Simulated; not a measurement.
Entries from a set of simulations; values are calculated unless marked as measured.

## Vibrations at V_B-H2 in BN (F-43m)

The cell holds 65 atoms: 31 B, 32 N and 2 H. Cell: a = 7.219 Å, b = 7.219 Å, c = 7.219 Å, α = 90.0°, β = 90.0°, γ = 90.0°. It derives from BN (space group F-43m). Nearest the centre at fractional (0.500, 0.500, 0.500): H64 at 0.72 Å, H65 at 0.73 Å, N46 at 1.67 Å, N53 at 1.67 Å, N8 at 1.69 Å, N31 at 1.70 Å, B44 at 2.52 Å, B51 at 2.52 Å. The cell carries charge −1.

- method: plane-wave PAW DFT, r2SCAN; finite-displacement force constants among the atoms nearest to a defect, the others at rest
- program: unnamed code
- settings: cutoff 500 eV, 1×1×1 k-mesh, smearing width 0.01 eV, host energy dense -272.003 eV/atom, host miss at planned k 0.0414062 eV/atom, planned k 1x1x1 Gamma-centred, sites displaced 6, cell from the host's, relaxed in a run of its own
- cost: 1 run, 1.7 min in all on 4 threads of Arm Neoverse V2, shared host (the runs of this entry)
- notes: The cell carries charge −1 in a uniform background. One k-point samples the zone, so gaps and level spacings can miss the band edges. The program’s warnings: xc grid below advised for finite displacements. Limits: harmonic modes at zero temperature, the far atoms held, one cell of 65 atoms sampled at the zone centre, and r2SCAN’s own bond lengths, which move frequencies by a few per cent. The run warns that the grid of the exchange–correlation energy is coarse for finite displacements.
- atoms displaced: 6
- highest modes: 3411, 3263, 1607, 1262 cm⁻¹
- highest mode lies on: 2 H atoms, share 0.95

The highest mode among the displaced atoms lies at 3411 cm⁻¹, with a share of 0.95 on 2 H atoms. More than 3 % above the host's highest zone-centre mode (1274 cm⁻¹, from a linear-response run of the host's unit cell, which may be at another functional or a lower cutoff, so it is good to some per cent) lie 3411 cm⁻¹ (2 H atoms), 3263 cm⁻¹ (2 H atoms), 1607 cm⁻¹ (2 H atoms). A mode above the host's spectrum can't spread into the crystal, and holding atoms can only lower the highest mode, so that one is local unless the host has higher modes off the zone centre.

[Hosts, paths, dates, database ids (printed as entryN), source tags and the programs' standing remarks are cut or masked in the printed files.]
